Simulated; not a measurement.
## PtSe2/PtSe2 (1T multilayer): band gap by G0W0 on LDA

Aim: the quasiparticle gap of PtSe2/PtSe2 (1T multilayer), starting from LDA.

Method: LDA, then G0W0 on it, plane waves, PAW.

This is a report of a sequence of runs, with most program output left out.

In doubt: masses and optical values from hybrid runs of this build are listed as unsure (in some of the runs), which bears on the screening that GW takes from such a start.

### 1. The structure

The cell holds 6 atoms: 2 Pt and 4 Se. Its edges and angles: a = 3.750 Å, b = 3.750 Å, c = 43.900 Å, α = 90.0°, β = 90.0°, γ = 120.0°. Regions: layer 1 (PtSe2), 3 atoms (1 Pt and 2 Se); layer 2 (PtSe2), 3 atoms (1 Pt and 2 Se). Vacuum lies along c.

The start is a generated structure, not a measured one. Spin-orbit coupling is left out unless a step names it. The default PAW set here is soft_2. Its files were made with PBE. The Coulomb interaction is cut off across the vacuum.

### 2. Relaxation

The structure is relaxed first.

This step: DFT, LDA, plane waves, PAW.

input.yaml

```yaml
crystal:
  lattice:
    - [3.75, 0.0, 0.0]
    - [-1.875, 3.2475952642, 0.0]
    - [0.0, 0.0, 43.9]
  atoms:
    - { symbol: Pt, position: [0.0, 0.0, 0.4348519362] }
    - { symbol: Se, position: [0.3333333333, 0.6666666667, 0.4646924829] }
    - { symbol: Se, position: [0.6666666667, 0.3333333333, 0.4050113895] }
    - { symbol: Pt, position: [0.0, 0.0, 0.5651480638] }
    - { symbol: Se, position: [0.3333333333, 0.6666666667, 0.5949886105] }
    - { symbol: Se, position: [0.6666666667, 0.3333333333, 0.5353075171] }
  periodic: [true, true, false]
kpoints:
  mp_grid: { grid: [6, 6, 1] }
hamiltonian:
  xc: lda
scf:
  occupations: { method: fermi_dirac, width: 0.02 }
relax:
  f_tol: 0.01
  max_steps: 100
  cell: {}
```

On the command line:

```console
$ dft run input.yaml --threads 3 --pin off --max-ram 92160MiB --backend cuda --events-out ev --progress --plain --runs-dir out --devices 1 --max-vram 13GiB
```

Run time: 35 s. Hardware: 1 × NVIDIA H100 80GB HBM3 (shared by 6 runs) with 3 threads of AMD EPYC 7R13 (Zen 3), shared host; peak memory 1 GiB; 62 s of CPU time.

The steps of the relaxation:

```
step  energy less that of the first step (eV)  largest force component (eV/Å)  volume (Å³)
   1                                   0.0000                          0.6776       534.64
   2                                  -0.1087                          0.6976       514.51
   3                                  -0.2243                          0.1619       513.98
   4                                  -0.2673                          0.2128       516.04
   5                                  -0.2767                          0.0081       521.41
   6                                  -0.2768                          0.0227       522.98
   7                                  -0.2770                          0.0047       522.62
  8*                                  -0.2764                          0.0047       522.62
```

Relaxation steps marked * repeat the geometry before them on a plane-wave basis chosen anew for their cell, so energy and pressure can jump there.

The run keeps the 12 symmetry operations that it works with, so distortions that break them were not tested.

```
cell as run  before  after  change
      a (Å)   3.750  3.708  -1.1 %
      b (Å)   3.750  3.708  -1.1 %
```

The atoms that moved most (Å, along periodic axes as changes of fractional coordinates times the final cell, across vacuum about the mean position):

```
atom     dx     dy      dz  length
 Se5  0.000  0.000  -0.503   0.503
 Se3  0.000  0.000   0.503   0.503
 Pt1  0.000  0.000   0.481   0.481
 Pt4  0.000  0.000  -0.481   0.481
 Se6  0.000  0.000  -0.431   0.431
 Se2  0.000  0.000   0.431   0.431
```

The relaxed structure:

```cif
data_structure
_symmetry_space_group_name_H-M 'P 1'
_symmetry_Int_Tables_number 1
_cell_length_a 3.7076
_cell_length_b 3.7076
_cell_length_c 43.9000
_cell_angle_alpha 90.000
_cell_angle_beta 90.000
_cell_angle_gamma 120.000
_cell_volume 522.62
loop_
_atom_site_label
_atom_site_type_symbol
_atom_site_fract_x
_atom_site_fract_y
_atom_site_fract_z
_atom_site_occupancy
Pt1 Pt 0.00000 0.00000 0.44580 1
Se2 Se 0.33333 0.66667 0.47450 1
Se3 Se 0.66667 0.33333 0.41647 1
Pt4 Pt 0.00000 0.00000 0.55420 1
Se5 Se 0.33333 0.66667 0.58353 1
Se6 Se 0.66667 0.33333 0.52550 1
```

The program's warnings for this run: band table not solved further.

### 3. The LDA band structure

Levels along a band path and on the mesh show where this functional puts the band edges.

The cell differs from the one that the last finished run ended in (c 43.900 → 37.900 Å).

input.yaml

```yaml
crystal:
  lattice:
    - [3.707607627, 0.0, 0.0]
    - [-1.8538038135, 3.2108823923, 0.0]
    - [0.0, 0.0, 37.9]
  atoms:
    - { symbol: Pt, position: [0.0, 0.0, 0.4372229916] }
    - { symbol: Se, position: [0.3333333333, 0.6666666667, 0.4704686262] }
    - { symbol: Se, position: [0.6666666667, 0.3333333333, 0.4032455286] }
    - { symbol: Pt, position: [0.0, 0.0, 0.5627770084] }
    - { symbol: Se, position: [0.3333333333, 0.6666666667, 0.5967544714] }
    - { symbol: Se, position: [0.6666666667, 0.3333333333, 0.5295313738] }
  periodic: [true, true, false]
kpoints:
  mp_grid: { grid: [6, 6, 1] }
  band_path:
    path:
      - [0, 0, 0]
      - [0.5, 0, 0]
      - [0.3333333333333, 0.3333333333333, 0]
      - [0, 0, 0]
    npoints: 10
hamiltonian:
  xc: lda
scf:
  occupations: { method: fermi_dirac, width: 0.02 }
  n_extra_bands: 6
output:
  eigenvalues: true
  forces: true
  stress: true
  write_density: true
  write_potential: true
  elf: true
  volumetric_format: npy
```

Elapsed: 16 s, on 1 × NVIDIA H100 80GB HBM3 (shared by 6 runs) with 3 threads; peak memory 1 GiB; 19 s of CPU time.

This step gave:

| Quantity | Value |
| --- | --- |
| filled bands | 50 |
| gap | 0.1466 eV |
| valence top at | k = (0.100, 0.000, 0.000) |
| conduction bottom at | k = (0.250, 0.000, 0.000) |
| least direct gap | 0.7458 eV |
| cell height | 37.9 Å |
| thickness between outer atoms | 7.334 Å |
| ionisation potential (top face) | 4.945 eV |
| electron affinity (top face) | 4.798 eV |

Over mesh and path the gap is 0.147 eV, from k = (0.100, 0.000, 0.000) to k = (0.250, 0.000, 0.000). The least direct gap found is 0.746 eV, at k = (0.100, 0.100, 0.000). The program's warnings for this run: xc potential rough in thin density.

The electronic bands at the labelled points (eV, zero at the top of the highest nominally filled band):

```
  point  band 47  band 48  band 49  band 50  band 51  band 52  band 53  band 54
      Γ    -1.44    -1.03    -1.03    -0.28     1.62     1.62     2.27     2.27
halfway    -1.81    -1.42    -1.33    -0.79     0.15     1.12     1.36     1.97
      M    -3.07    -2.87    -2.83    -1.74     1.03     1.22     1.67     2.21
halfway    -2.75    -2.38    -2.04    -1.64     0.69     0.91     1.22     1.95
      K    -2.36    -2.36    -1.86    -1.86     0.34     0.34     1.66     1.66
halfway    -1.69    -1.56    -1.50    -0.81     0.46     0.84     0.87     1.86
      Γ    -1.44    -1.03    -1.03    -0.28     1.62     1.62     2.27     2.27
```

ELF in the ca plane at fractional y = 0.000, with atoms of Pt within 0.2 Å of it. It is the smooth field of the valence electrons, not physical close to the nuclei.

Ten even steps from '0' (0.00) to '9' (0.68), each cell a mean:
```
00000000000000000001347999743100134799975310
00000000000000000012344787443100134468754321
00000000000000001245664444455311356544445654
00000000000000013678886434677632578643367888
00000000000000024799986323688733688742368999
00000000000000024789986323688633688642368999
00000000000000012467775434576422467543457776
00000000000000000123444565444211244456544432
00000000000000000001346898643100134589864320
00000000000000000001358999853100135899985310
```
Columns run along c (16.0 Å, from fractional 0.21 to 0.63 of the cell), rows up along a (3.7 Å). Atoms in or near the plane, at fractional coordinates: Pt at (0.44, 0.00), Pt at (0.56, 0.00).

Valence density in the ca plane at fractional y = 0.000, with atoms of Pt within 0.2 Å of it. It is the smooth field of the valence electrons, not physical close to the nuclei.

Values in units of 1e0 e/Å³, 6 rows by 16 columns, each cell a mean:
```
0.0 0.0 0.0 0.0 0.0 0.0 0.0 0.2 5.0 3.7 0.2 0.0 0.5 6.4 2.1 0.1
0.0 0.0 0.0 0.0 0.0 0.0 0.0 0.2 0.8 0.6 0.2 0.1 0.3 0.9 0.5 0.1
0.0 0.0 0.0 0.0 0.0 0.0 0.1 0.3 0.3 0.3 0.3 0.2 0.3 0.2 0.3 0.2
0.0 0.0 0.0 0.0 0.0 0.0 0.1 0.3 0.3 0.3 0.3 0.2 0.3 0.3 0.3 0.2
0.0 0.0 0.0 0.0 0.0 0.0 0.0 0.2 1.5 1.2 0.2 0.1 0.3 1.9 0.7 0.1
0.0 0.0 0.0 0.0 0.0 0.0 0.0 0.3 6.6 4.9 0.2 0.0 0.7 8.4 2.8 0.1
```
Columns run along c (16.0 Å, from fractional 0.21 to 0.63 of the cell), rows up along a (3.7 Å). Atoms in or near the plane, at fractional coordinates: Pt at (0.44, 0.00), Pt at (0.56, 0.00).

### 4. The quasiparticle correction

G0W0 replaces the xc potential by a self-energy built once from the orbitals of the start. Levels are corrected in the window of bands that the input names, at points of the mesh.

This step: G0W0 on LDA, plane waves, PAW.

input.yaml, the sections that differ from step 3:

```yaml
kpoints:
  mp_grid: { grid: [6, 6, 1] }
scf:
  occupations: { method: fixed }
  convergence: { dr2_threshold: 1.0e-10 }
gw:
  n_empty_bands: 600
  ecut_chi: 70.0
  qp_bands: [v2, c2]
  qp_kpoints: band_edges
  screening: { model: contour_deformation }
# crystal, hamiltonian: as in step 3
# output: removed
```

It took 78 s on 1 × NVIDIA H100 80GB HBM3 (shared by 6 runs) with 3 threads; peak memory 2.4 GiB; 2 min of CPU time.

Numbers from this step:

- bands summed: 650
- plane waves in the screening matrix: 645
- q-points in the mesh: 36
- G0W0 gap over the corrected points: 1.151 eV
- k of the valence top: 0, 0, 0
- k of the conduction bottom: 0.3333, 0.3333, 0
- starting gap on the mesh: 0.6251 eV
- Z at the valence top: 0.7308
- Z at the conduction bottom: 0.7237
- least direct G0W0 gap over the corrected points: 1.701 eV

Over 6 of 7 irreducible mesh points the G0W0 gap is 1.151 eV, from k = Γ to k = (0.333, 0.333, 0.000). The LDA gap of this run on the mesh is 0.625 eV. The two states that bound the G0W0 gap lie that far apart at the start, so the correction of the gap is 1.151 − 0.625 = +0.526 eV. The start of this run differs from the step before in occupations.

Labels follow the order of the start: v1 is the top filled band, c1 the lowest empty one; levels that stay degenerate share a row, the window can cut a multiplet, doubted levels are not marked in this list, bands outside the window were not corrected, and the list may be a part of the corrected levels. The levels before and after the correction (eV, zero at the valence-band top of each column):

```
           conduction bottom  valence top
Kohn-Sham               0.63         0.00
     G0W0               1.15         0.00
```

```
                           level  occupation  energy (eV)
Kohn-Sham                   Γ v2           2       -0.751
Kohn-Sham                   Γ v1           2        0.000
Kohn-Sham                Γ c1-c2           0        1.905
Kohn-Sham  (0.333 0.333 0) v2-v1           2       -1.577
Kohn-Sham  (0.333 0.333 0) c1-c2           0        0.625
     G0W0                   Γ v2           2       -0.852
     G0W0                   Γ v1           2        0.000
     G0W0                Γ c1-c2           0        2.409
     G0W0  (0.333 0.333 0) v2-v1           2       -1.710
     G0W0  (0.333 0.333 0) c1-c2           0        1.151
```

The parts of the quasiparticle energy for the two states that bound the G0W0 gap, in eV on the run's own scale (QP = start + Σx + Σc − Vxc, with Σc at the quasiparticle energy):

```
             edge                      k  band   start       Σx      Σc      Vxc      Z      QP
      valence top                      Γ    50  −5.229  −16.311   0.345  −16.117  0.731  −5.077
conduction bottom  (0.333, 0.333, 0.000)    51  −4.604  −17.041  −2.791  −20.509  0.724  −3.926
```

### 5. Spin-orbit coupling in LDA

This run has two-component orbitals with spin-orbit coupling.

This step: DFT, LDA with spin-orbit coupling, plane waves, PAW.

input.yaml, the sections that differ from step 4:

```yaml
kpoints:
  mp_grid: { grid: [6, 6, 1] }
  band_path:
    path:
      - [0.0, 0.0, 0.0]
      - [0.5, 0.0, 0.0]
      - [0.3333333333, 0.3333333333, 0.0]
      - [0.1, 0.0, 0.0]
      - [0.25, 0.0, 0.0]
      - [0.1, 0.1, 0.0]
    npoints: 1
scf:
  occupations: { method: fermi_dirac, width: 0.02 }
  n_extra_bands: 12
magnetization:
  noncollinear: true
  spin_orbit: true
output:
  eigenvalues: true
  forces: true
  stress: true
# crystal, hamiltonian: as in step 4
# gw: removed
```

The job ended after 15 s (1 × NVIDIA H100 80GB HBM3 (shared by 6 runs) with 3 threads; peak memory 1.3 GiB; 15 s of CPU time).

This step gave:

| Property | Result |
| --- | --- |
| gap | 0.1614 eV |
| valence top at | k = (0.100, 0.000, 0.000) |
| conduction bottom at | k = (0.250, 0.000, 0.000) |
| least direct gap | 0.7346 eV |
| cell height | 37.9 Å |
| thickness between outer atoms | 7.334 Å |
| ionisation potential (top face) | 4.925 eV |
| electron affinity (top face) | 4.763 eV |

Over mesh and listed points the gap is 0.161 eV, from k = (0.100, 0.000, 0.000) to k = (0.250, 0.000, 0.000). The least direct gap found is 0.735 eV, at k = (0.100, 0.100, 0.000). LDA+SOC against LDA: 0.161 − 0.147 = +0.014 eV, with the same mesh, set of files (read in its fully relativistic form for the spin-orbit run) and cutoff, and both edges at the same k points. The spin-orbit run sees mesh and listed points alone, so its gap is an upper bound: the coupling can move an edge off these points, and the change over the zone, its sign included where it is small, is not known.

### 6. The runs together

Each gap is the least one over the points named; times are wall times on shared hosts, not benchmarks. A G0W0 time includes the run's own self-consistent start. Runs with listed points see these and the mesh alone, so an edge that moves elsewhere is missed. Rows marked * are further runs, not shown as steps, whose inputs differ from the G0W0 step on the same start in the columns given; solver thresholds can differ too.

```
    level   mesh       files, cutoff  bands summed, screening                          points  gap (eV)            valence top      conduction bottom  least direct gap (eV)  time
      LDA  6×6×1  soft_2 PAW, 420 eV                        -                   mesh and path     0.147  (0.100, 0.000, 0.000)  (0.250, 0.000, 0.000)                  0.746  16 s
  LDA+SOC  6×6×1  soft_2 PAW, 420 eV                        -          mesh and listed points     0.161  (0.100, 0.000, 0.000)  (0.250, 0.000, 0.000)                  0.735  15 s
G0W0@LDA*  6×6×1  soft_2 PAW, 420 eV               289, 38 eV  6 of 7 irreducible mesh points     1.102                      Γ  (0.333, 0.333, 0.000)                  1.666  21 s
 G0W0@LDA  6×6×1  soft_2 PAW, 420 eV               650, 70 eV  6 of 7 irreducible mesh points     1.151                      Γ  (0.333, 0.333, 0.000)                  1.701  78 s
```

### 7. Results

| Quantity | Value |
| --- | --- |
| LDA gap over mesh and path | 0.147 eV, from k = (0.100, 0.000, 0.000) to k = (0.250, 0.000, 0.000) |
| G0W0@LDA gap over 6 of 7 irreducible mesh points | 1.151 eV, from k = Γ to k = (0.333, 0.333, 0.000) |
| LDA+SOC gap over mesh and listed points | 0.161 eV |
| GW settings | 6×6×1 mesh, 600 empty bands, screening to 70 eV |
| known limits | finite bands, screening cutoff and k mesh; no spin-orbit coupling in G0W0; no spin polarisation; screening cutoff under 40 eV in some runs |

**Reading.** Over 6 of 7 irreducible mesh points the G0W0 gap is 1.151 eV, from k = Γ to k = (0.333, 0.333, 0.000). The LDA gap of this run on the mesh is 0.625 eV. The two states that bound the G0W0 gap lie that far apart at the start, so the correction of the gap is 1.151 − 0.625 = +0.526 eV. The valence state moves by −5.077 − (−5.229) = +0.152 eV and the conduction state by −3.926 − (−4.604) = +0.678 eV, on the run's own scale; with 289 bands the edge states move by +0.458 and +0.935 eV, so the split between the edges depends on the bands and cutoff. Over mesh and path, LDA puts the valence top at k = (0.100, 0.000, 0.000) and conduction bottom at k = (0.250, 0.000, 0.000), where no G0W0 correction was computed. The G0W0 gap over the whole zone is therefore not known from this run; at its settings it can only be equal to or under the 1.151 eV found, and no correction is carried over from another point. For the start itself the gap is 0.147 eV over mesh and path and 0.625 eV on the mesh of the G0W0 run, in runs that differ in occupations. From 289 bands and 38 eV to 650 bands and 70 eV the gap moves by 1.151 − 1.102 = +0.049 eV; bands and screening cutoff rise together, so their parts are not told apart. Two runs can't test a law of convergence, so the limit is not known. G0W0 on other starts in this series, not shown as steps and not all at these settings: 1.422 eV on HSE06 (6×6×1, soft_2 PAW, 328 bands, 42 eV). LDA+SOC against LDA: 0.161 − 0.147 = +0.014 eV, with the same mesh, set of files (read in its fully relativistic form for the spin-orbit run) and cutoff, and both edges at the same k points. The spin-orbit run sees mesh and listed points alone, so its gap is an upper bound: the coupling can move an edge off these points, and the change over the zone, its sign included where it is small, is not known. What spin-orbit coupling does to the G0W0 levels was not computed, so no sum with the G0W0 gap is formed. The G0W0 runs are scalar-relativistic. The runs have no spin polarisation, and the cell holds Pt; whether a magnetic state lies lower is not shown here. Where d states form a band edge, one-shot GW is known to depend on its start; the orbital character of the edges was not analysed here. No pair of G0W0 runs that differ in the mesh alone is shown (6×6×1 is a supercell whose nearest images lie 22 Å apart), so the error from the mesh is not known here. G0W0 is shown with one set of atomic data (soft_2 PAW), so the error from the files is not known here. A screening cutoff under 40 eV is crude: G0W0@LDA with 289 bands at 38 eV.

[Paths, hosts, dates, memory and timing lines, banners, echoed tables and standing remarks are left out of the program output.]

[Logs are printed without paths, hosts, clocks, repeated set-up lines and the standing remarks that a program may print on its own settings, such as how far it seeks lower states.]

[Runs of the session that timed out or met a known fault of the program may be left out.]

[Cells called generated may have been cut or substituted from an entry of the Crystallography Open Database or the Materials Project.]

[Hosts, paths, dates, database ids (printed as entryN), source tags and the programs' standing remarks are cut or masked in the printed files.]
